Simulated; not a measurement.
**PtC (model cell, started as layered BN type): following an unstable mode**

Aim: this structure of PtC (model cell, started as layered BN type) is to be tested for unstable modes, and one is followed downhill.

Method: DFT PBE, scalar-relativistic, plane waves, PAW.

The structure was built from a prototype and need not be the compound's stable phase.

## 1. Set-up

It takes space group P6_3/mmc (No. 194, hexagonal). Conventional cell: a = 3.350 Å, b = 3.350 Å, c = 8.825 Å, α = 90.00°, β = 90.00°, γ = 120.00°. Nearest to Pt lie 3 C at 1.93 Å. C has 3 Pt at 1.93 Å nearest. Farther neighbours are not listed.

## 2. Response at finite wavevector

The cell comes from relaxations at this level that are not shown. The mesh has a single point along some directions, so zone-edge points there are not solved. Linear response on a 3×3×1 q mesh gives force constants as far as a supercell of that size would.

Contents of input.yaml:

```yaml
crystal:
  lattice:
    - [3.3498336265, 0.0, 0.0]
    - [-1.6749168133, 2.901041019, 0.0]
    - [0.0, 0.0, 8.8253723278]
  atoms:
    - { symbol: Pt, position: [0.3333333333, 0.6666666667, 0.25] }
    - { symbol: Pt, position: [0.6666666667, 0.3333333333, 0.75] }
    - { symbol: C, position: [0.6666666667, 0.3333333333, 0.25] }
    - { symbol: C, position: [0.3333333333, 0.6666666667, 0.75] }
kpoints:
  mp_grid: { grid: [15, 15, 6] }
hamiltonian:
  xc: pbe
scf:
  occupations: { method: methfessel_paxton, width: 0.2 }
output:
  eigenvalues: true
phonons:
  method: dfpt
  qmesh: [3, 3, 1]
  temperatures: { t_max: 1000, t_step: 50 }
  qpath:
    path:
      - [[0.0, 0.0, 0.0], [0.5, 0.0, 0.0], [0.33333333, 0.33333333, 0.0], [0.0, 0.0, 0.0], [0.0, 0.0, 0.5], [0.5, 0.0, 0.5], [0.33333333, 0.33333333, 0.5], [0.0, 0.0, 0.5]]
      - [[0.5, 0.0, 0.5], [0.5, 0.0, 0.0]]
      - [[0.33333333, 0.33333333, 0.5], [0.33333333, 0.33333333, 0.0]]
    npoints: 10
```

Launch:

```sh
> dft run input.yaml --threads 4 --pin off --max-ram 7168MiB --backend cpu --events-out ev --progress --plain --runs-dir out
```

Numbers of over 12 decimals in the logs are rounded to 6 here.

The log of the run:

```text
Engine: dft, x86_64-unknown-linux-gnu
Pseudopotentials: kind: paw
Pseudopotential: Pt, paw, valence charge 18, recommended cutoff 420 eV (normal), Pt.paw
Pseudopotential: C, paw, valence charge 4, recommended cutoff 420 eV (normal), C.paw
Functional definition: PBE
  parameter kappa = 0.804
  parameter beta = 0.066725
  exchange = pbe_x(kappa = kappa, mu = beta*pi^2/3)
  correlation = pbe_c(beta = beta)
Crystal: 4 atoms, lattice volume = 85.765 Å³
Basis set: ecut = 420 eV, 1685 PW (Γ), exchange–correlation on 48×48×120 points (8 copies of the dense FFT grid, shifted against one another)
Bands: 27, of which v1, the nominal top of the filled ones, is band 22 counted from 1 (21 counted from 0)
Symmetry: 24 space group operations
k-points: 108 of 1350
Non-local potential: Pt, projectors of the file, l = 0: 3, l = 1: 2, l = 2: 2, l = 3: 1
Non-local potential: C, projectors of the file, l = 0: 2, l = 1: 2, l = 2: 1
PAW form: soft (Blöchl's): semilocal exchange-correlation on the pseudo side does not see the compensation charge
PAW one-centre angular grid: Pt, 590 points (default); XC on 64 Gauss nodes
PAW one-centre angular grid: C, 110 points (default); XC on 64 Gauss nodes
Initial density: superposition of atomic densities (neutral atoms: chi_scale 0, normalization atom), corrected by the library's trained network
Initial wavefunctions: pseudopotential atomic-orbital guess
Functional: x = pbe(κ = 0.804, μ = 0.219515), c = pbe(β = 0.066725)
SCF iter   1: F=—  HF=-25543.066052 eV  |F-HF|=—  |Δ(HF+E_count)|=         —  Δρ=9.77e-3  dr2=7.75e-2  ethr=1.77e-3  ⟨swp⟩=5.0  Hψ=11761  notcnv=0
preconditioner: auto → LDOS  [metal: Δε(μ)=0.036 eV  Ē_g=7.954 eV  σ=0.200 eV  W_gap=0.15  n_scr=24 (ndim 8)  ℏωp=21.2 eV  f_vac=0.256  D(μ)=2.42/eV (n_scr^D=12)  β→1.0]
SCF iter   2: F=—  HF=-25543.049339 eV  |F-HF|=—  |Δ(HF+E_count)|=   1.67e-2  S|Δr|=    0.00e0  Δρ=3.56e-3  dr2=8.08e-3  ethr=1.76e-4  ⟨swp⟩=2.4  Hψ=5540  notcnv=0  defer=3
SCF iter   3: F=—  HF=-25543.047623 eV  |F-HF|=—  |Δ(HF+E_count)|=   1.72e-3  S|Δr|=    0.00e0  Δρ=5.83e-4  dr2=3.16e-4  ethr=1.84e-5  ⟨swp⟩=2.0  Hψ=4882  notcnv=0  defer=6
SCF iter   4: F=—  HF=-25543.047599 eV  |F-HF|=—  |Δ(HF+E_count)|=   2.45e-5  S|Δr|=    0.00e0  Δρ=1.43e-4  dr2=1.05e-5  ethr=7.18e-7  ⟨swp⟩=2.3  Hψ=4754  notcnv=0  defer=6
SCF iter   5: F=—  HF=-25543.047597 eV  |F-HF|=—  |Δ(HF+E_count)|=   1.28e-6  S|Δr|=    0.00e0  Δρ=2.07e-5  dr2=3.27e-7  ethr=2.39e-8  ⟨swp⟩=2.2  Hψ=4751  notcnv=0  defer=6
SCF iter   6: F=—  HF=-25543.047598 eV  |F-HF|=—  |Δ(HF+E_count)|=   4.56e-7  S|Δr|=    0.00e0  Δρ=2.69e-6  dr2=3.48e-9  ethr=7.44e-10  ⟨swp⟩=2.0  Hψ=4428  notcnv=0  defer=6
SCF iter   7: F=—  HF=-25543.047598 eV  |F-HF|=—  |Δ(HF+E_count)|=   7.69e-9  S|Δr|=    0.00e0  Δρ=3.64e-7  dr2=7.67e-11  ethr=7.90e-12  ⟨swp⟩=2.0  Hψ=4478  notcnv=0  defer=6
SCF iter   8: F=-25543.047598 eV  HF=-25543.047598 eV  |F-HF|=1.46e-11  |Δ(HF+E_count)|=  1.67e-10  S|Δr|=    0.00e0  Δρ=4.91e-8  dr2=1.09e-12  ethr=1.00e-12  ⟨swp⟩=7.6  Hψ=13688  notcnv=0
SCF 1 converged in 8 iterations: F = -25543.047598 eV  dr2 = 1.09e-12
  greatest PAW one-centre occupation: 1.000 electrons in one spin orbital (limit 2), on the Pt atom at site 1 (counted from 0), in its partial waves of l = 0
phonons: the bands overlap, so this run is a metal and interpolates without the dipole-dipole term. If the crystal is really an insulator or semiconductor, its LO-TO splitting is missing
NSCF: frozen V_eff on 108 k-points
NSCF: frozen V_eff on 256 k-points
DFPT response loops at q = (0, 0, 0) (fractional): preconditioner auto → none (partly filled bands, converged f_vac=0.247); β = 0.50; Broyden in place of MSR1
NSCF: frozen V_eff on 960 k-points
DFPT response loops at q = (0, 0.333333, 0) (fractional): mixed as the last ones told, above
NSCF: frozen V_eff on 960 k-points
DFPT response loops at q = (0.333333, 0.333333, 0) (fractional): mixed as the last ones told, above
SCF converged after 8 iterations
Stability not checked: this state was not tested for a lower state beside it, because cold or Methfessel-Paxton smearing, or corrected tetrahedra, fill the levels in a way that the test cannot read (fill_not_monotonic; see scf.lower_state_search)
Free energy (F): -25543.047598 eV
Harris-Foulkes:  -25543.047598 eV  (|F-HF|=1.46e-11)
Internal energy: -25543.043083 eV  (E = F + TS)
E sigma→0 (E₀):  -25543.046469 eV
Entropy (-TS):   -0.004515 eV (-1.129 meV/atom)
Fermi energy:    7.788083 eV
--- Per-component energies (eV) ---
  E_band       = -853.907136
  E_kinetic    = 1439.725637
  E_local      = -6394.744403  (includes V_loc(G=0)·N_el)
  E_nonlocal   = 451.933756
  E_hartree    = 2479.040546
  E_xc         = -615.036190
  E_vxc        = -718.117049  (∫ρ·V_xc dr)
  E_paw        = -19105.188150  (= ΣΔE_a)
  E_vpaw       = -590.786605  (= ΣTr[D̂ρ^β])
  E_aug_tail   = 0.000434  (compensation charges beyond the density's cutoff)
  E_ewald      = -3798.774713
  E_smearing   = -0.004515  (= −TS)
  E_closure    = 0.000000  (closes the sum)
  Σ components = -25543.047598   (vs F -25543.047598, Δ=0.00e0)
--- Band table (eV; the first three rows and the last of 108) ---
  k-point 0: bands = [... 18 lower, 4.7835, 4.7835, 5.1227, 5.5336, 11.8489, 12.8439, 12.8633, 13.5567, ... 1 higher]
  k-point 1: bands = [... 18 lower, 4.7822, 4.7822, 5.1663, 5.5148, 11.8766, 12.5472, 13.2199, 13.5585, ... 1 higher]
  k-point 2: bands = [... 18 lower, 4.7789, 4.7789, 5.2648, 5.4593, 11.9602, 12.2961, 13.5631, 13.5631, ... 1 higher]
  k-point 107: bands = [... 18 lower, 4.3108, 4.3108, 5.6962, 5.6962, 6.9508, 6.9508, 10.1336, 10.1336, ... 1 higher]
--- Phonons (Γ-DFPT): 4 representative perturbations + reference (Σ response iterations 14) ---
  ASR residual: 2.307e-5 → 0.000e0 eV/Å²; symmetrization residual: 2.609e-6 eV/Å²
  ASR residual per site (eV/Å²): 2.31e-5 2.31e-5 2.27e-5 2.27e-5
  Γ frequencies (cm⁻¹): -3.84 -3.84 0.00 0.00 0.00 10.73 27.18 27.50 728.45 728.45 731.43 731.43
--- Phonons (arbitrary-q DFPT): 3 irreducible q on the 3×3×1 mesh ---
  q = [0.0000, 0.0000, 0.0000] (star 1, of the zone-centre solve; hermiticity 2.35e-7, symmetrization 5.79e-11): -3.84 -3.84 -0.00 0.00 0.00 10.73 27.18 27.50 728.45 728.45 731.43 731.43
  q = [0.0000, 0.3333, 0.0000] (star 6, 6 solved perturbations on 480 of 1350 k-point pairs; hermiticity 1.06e-7, symmetrization 2.16e-10): -28.12 -25.42 -19.33 -18.38 123.89 125.87 135.57 136.15 631.34 631.39 695.38 697.99
  q = [0.3333, 0.3333, 0.0000] (star 2, 4 solved perturbations in 1328 linear systems a pass and spin channel, the states on 480 of 1350 k-point pairs; hermiticity 1.18e-7, symmetrization 7.29e-9): -131.88 -130.64 61.90 61.90 63.47 63.47 181.02 181.02 596.42 596.46 731.30 731.30
  sum rule: each row above includes the acoustic sum rule's correction from the zone centre's row sums; it moved no ω² by more than (0.72 cm⁻¹)²
  mesh force constants: q→R imaginary residual 1.97e-16; ASR residual 2.307e-5 → 0.000e0 eV/Å²; symmetrization residual 7.566e-15 eV/Å²
  interpolated dispersion: 93 rows × 12 modes
  density of states and harmonic sums: on the 21×21×7 q-mesh, interpolated from the force constants of a 3×3×1 supercell (no non-analytic term)
  largest difference from the sums on the solved wave vectors: F 1.19e-1 eV, S 1.61e-4 and C_V 4.12e-5 eV/K
  zero-point energy: 0.198512 eV/cell   skipped modes (ω ≤ 0): 606, of them read as no rigid motion or as one in doubt: 603 (3.188e0 modes/cell left out, lowest -131.88 cm⁻¹)   left out of the sums: 2.66e-1 of the cell's modes: C_V's classical limit lies that fraction below 3 k_B per atom; for a crystal, a wire or a layer, F and S can be off by more, and a phonons.interpolated_qmesh denser along its periods is the remedy for the sampling
```

Wall time 6.2 min (4 threads of Intel Xeon Platinum 8259CL at 2.50GHz (Skylake/Cascade Lake), shared host); peak memory 2.5 GiB.

Numbers from this step:

- volume per atom: 21.44 Å³
- gap on the k-mesh: 0 eV
- sum-rule residual before enforcement: 2.31e-5 eV/Å²
- point group: 6/mmm
- highest optical mode at the zone centre (no LO-TO term): 731.4 cm⁻¹
- lowest optical zone-centre mode: -3.84 cm⁻¹
- lowest mode on the q mesh (acoustic modes at Γ apart): -131.9 cm⁻¹
- highest frequency at a solved wavevector (no LO-TO term at Γ): 731.4 cm⁻¹

Frequencies (cm⁻¹) solved at each irreducible wavevector; negative means imaginary. Frequencies by wavevector, by row:

| q in reciprocal lattice units | star | mode 1 | mode 2 | mode 3 | mode 4 | mode 10 | mode 11 | mode 12 |
| --- | --- | --- | --- | --- | --- | --- | --- | --- |
| 0 0 0 | 1 | -3.8 | -3.8 | 0 | 0 | 728.5 | 731.4 | 731.4 |
| 0 0.3333 0 | 6 | -28.1 | -25.4 | -19.3 | -18.4 | 631.4 | 695.4 | 698 |
| 0.3333 0.3333 0 | 2 | -131.9 | -130.6 | 61.9 | 61.9 | 596.5 | 731.3 | 731.3 |

Symmetry leaves 3 wavevectors to solve. The lowest mode among them, the acoustic zeros apart, lies at q = (0.333, 0.333, 0) and is imaginary, 131.9i cm⁻¹, so the energy falls along it.

## 3. The mode frozen in, largest atomic shift 0 Å

The mode followed lies at q = (0.333, 0.333, 0) with frequency 131.9i cm⁻¹, the softest among the wavevectors solved. At small amplitude the distorted cell has space group no. 193 by a symmetry search on the positions. The undistorted cell that holds it gives the zero of energy on the same k mesh.

System of this step: PtC (model cell, started as layered BN type). Symmetry: P6_3/mmc, No. 194, hexagonal system. The conventional cell has a = 3.350 Å, b = 3.350 Å, c = 8.825 Å, α = 90.00°, β = 90.00°, γ = 120.00°. Nearest to Pt lie 3 C at 1.93 Å. Nearest to C lie 3 Pt at 1.93 Å. Farther neighbours are not listed.

Contents of input.yaml:

```yaml
crystal:
  lattice:
    - [-5.0247504398, -2.9010410191, 0.0]
    - [-5.0247504398, 2.901041019, 0.0]
    - [0.0, 0.0, -8.8253723278]
  atoms:
    - { symbol: Pt, position: [0.3333333333, 0.0, 0.75] }
    - { symbol: Pt, position: [0.0, 0.6666666667, 0.75] }
    - { symbol: Pt, position: [0.6666666667, 0.3333333333, 0.75] }
    - { symbol: Pt, position: [0.3333333333, 0.6666666667, 0.25] }
    - { symbol: Pt, position: [0.0, 0.3333333333, 0.25] }
    - { symbol: Pt, position: [0.6666666667, 0.0, 0.25] }
    - { symbol: C, position: [0.3333333333, 0.6666666667, 0.75] }
    - { symbol: C, position: [0.0, 0.3333333333, 0.75] }
    - { symbol: C, position: [0.6666666667, 0.0, 0.75] }
    - { symbol: C, position: [0.3333333333, 0.0, 0.25] }
    - { symbol: C, position: [0.0, 0.6666666667, 0.25] }
    - { symbol: C, position: [0.6666666667, 0.3333333333, 0.25] }
kpoints:
  mp_grid: { grid: [9, 9, 4] }
hamiltonian:
  xc: pbe
scf:
  occupations: { method: methfessel_paxton, width: 0.2 }
output:
  forces: true
  stress: true
  eigenvalues: true
```

The log of the run:

```text
[...]
Crystal: 12 atoms, lattice volume = 257.295 Å³
Basis set: ecut = 420 eV, 5057 PW (Γ), exchange–correlation on 80×80×120 points (8 copies of the dense FFT grid, shifted against one another)
Bands: 80, of which v1, the nominal top of the filled ones, is band 66 counted from 1 (65 counted from 0)
Symmetry: 72 space group operations
[...]
k-points: 36 of 324
[...]
k-point 0: bands = [... 62 lower, 5.6824, 5.6824, 5.6824, 5.6824, 6.9608, 6.9608, 6.9608, 6.9608, ... 10 higher]
  k-point 1: bands = [... 62 lower, 5.6891, 5.6891, 5.6891, 5.6891, 6.9564, 6.9564, 6.9564, 6.9564, ... 10 higher]
  k-point 2: bands = [... 62 lower, 5.6958, 5.6958, 5.6958, 5.6958, 6.9520, 6.9520, 6.9520, 6.9520, ... 10 higher]
  k-point 35: bands = [... 62 lower, 7.6178, 7.6178, 7.6178, 7.6178, 8.4651, 8.4651, 8.4651, 8.4651, ... 10 higher]
[key lines of the parts left out:]
SCF converged after 6 iterations
Free energy (F): -76629.122658 eV
Fermi energy:    7.749392 eV
P = ⅓ Tr σ = 0.0516 GPa (0.516 kbar)
```

The job ended after 12 s (4 threads; peak memory 1.1 GiB).

Numbers from this step:

| Item | Value |
| --- | --- |
| pressure | 0.05158 GPa |
| energy from the undistorted cell | 0 meV/atom |

The run ends at a pressure of 0.05 GPa.

## 4. The mode frozen in, largest atomic shift 0.14 Å

The atoms are moved along the unstable eigenvector, the largest shift by 0.14 Å, with the cell fixed.

Contents of input.yaml:

```yaml
crystal:
  lattice:
    - [-5.0247504398, -2.9010410191, 0.0]
    - [-5.0247504398, 2.901041019, 0.0]
    - [0.0, 0.0, -8.8253723278]
  atoms:
    - { symbol: Pt, position: [0.3333333333, 0.0160692465, 0.75] }
    - { symbol: Pt, position: [0.0160692481, 0.6505977108, 0.75] }
    - { symbol: Pt, position: [0.6505974185, 0.3333336256, 0.75] }
    - { symbol: Pt, position: [0.3333333333, 0.6505974202, 0.25] }
    - { symbol: Pt, position: [0.0160692481, 0.3333330411, 0.25] }
    - { symbol: Pt, position: [0.6505974185, 0.0160689559, 0.25] }
    - { symbol: C, position: [0.3333333333, 0.690795936, 0.75] }
    - { symbol: C, position: [-0.0241291906, 0.3333337316, 0.75] }
    - { symbol: C, position: [0.6907958573, -0.0241287923, 0.75] }
    - { symbol: C, position: [0.3333333333, -0.0241292693, 0.25] }
    - { symbol: C, position: [-0.0241291906, 0.6907954589, 0.25] }
    - { symbol: C, position: [0.6907958573, 0.333332935, 0.25] }
kpoints:
  mp_grid: { grid: [9, 9, 4] }
hamiltonian:
  xc: pbe
scf:
  occupations: { method: methfessel_paxton, width: 0.2 }
output:
  forces: true
  stress: true
  eigenvalues: true
```

The log of the run:

```text
[...]
k-point 0: bands = [... 62 lower, 5.6427, 5.6427, 5.6603, 5.6603, 6.8968, 6.8968, 6.9523, 6.9523, ... 10 higher]
  k-point 1: bands = [... 62 lower, 5.6518, 5.6518, 5.6642, 5.6642, 6.9005, 6.9005, 6.9398, 6.9398, ... 10 higher]
  k-point 2: bands = [... 62 lower, 5.6646, 5.6646, 5.6646, 5.6646, 6.9158, 6.9158, 6.9158, 6.9158, ... 10 higher]
  k-point 35: bands = [... 62 lower, 7.3951, 7.3951, 7.3951, 7.3951, 8.2361, 8.2361, 8.5749, 8.5749, ... 10 higher]
[key lines of the parts left out:]
SCF converged after 7 iterations
Free energy (F): -76629.287754 eV
Fermi energy:    7.668232 eV
P = ⅓ Tr σ = -0.8037 GPa (-8.037 kbar)
```

It took 13 s on 4 threads; peak memory 1.1 GiB.

Numbers from this step:

```
pressure                         : -0.8037 GPa
energy from the undistorted cell : -13.45 meV/atom
```

The energy, extrapolated to zero smearing, is -13.45 meV/atom against the undistorted cell.

The run ends at a pressure of -0.80 GPa, with forces up to 1.0 eV/Å.

## 5. Energy along the mode, all amplitudes (two of the runs are shown above)

An imaginary frequency means negative curvature, so the energy should fall and then rise again as anharmonic terms take over.

Numbers from this step:

```
depth at the lowest point sampled  : 13.45 meV/atom
largest atomic shift at that point : 0.14 Å
```

The energy from the parent by largest shift of an atom, one sign:

| largest shift of an atom, one sign (Å) | energy from the parent (meV/atom) |
| --- | --- |
| 0.000 | 0 |
| 0.040 | -2.01 |
| 0.080 | -7.03 |
| 0.140 | -13.5 |
| 0.220 | -7.60 |
| 0.320 | 41.2 |

Displacement at unit largest shift by atom:

| atom | x (Å) | y (Å) | z (Å) | size |
| --- | --- | --- | --- | --- |
| Pt1 | -0.58 | 0.33 | 0.00 | 0.67 |
| Pt2 | 0.00 | -0.67 | 0.00 | 0.67 |
| Pt3 | 0.58 | 0.33 | 0.00 | 0.67 |
| Pt4 | 0.58 | -0.33 | 0.00 | 0.67 |
| Pt5 | -0.58 | -0.33 | 0.00 | 0.67 |
| Pt6 | 0.00 | 0.67 | 0.00 | 0.67 |
| C7 | -0.87 | 0.50 | 0.00 | 1.00 |
| C8 | 0.87 | 0.50 | 0.00 | 1.00 |
| C9 | 0.00 | -1.00 | 0.00 | 1.00 |
| C10 | 0.87 | -0.50 | 0.00 | 1.00 |
| C11 | 0.00 | 1.00 | 0.00 | 1.00 |
| C12 | -0.87 | -0.50 | 0.00 | 1.00 |

The lowest of the steps tried is at 0.14 Å, 13.5 meV/atom below the parent; the bottom of the well need not coincide with a step.

(Part 1 of 2 ends here.)

[Logs are printed without paths, hosts, clocks, repeated set-up lines and the standing remarks that a program may print on its own settings, such as how far it seeks lower states.]

[Hosts, paths, dates, database ids (printed as entryN), source tags and the programs' standing remarks are cut or masked in the printed files.]
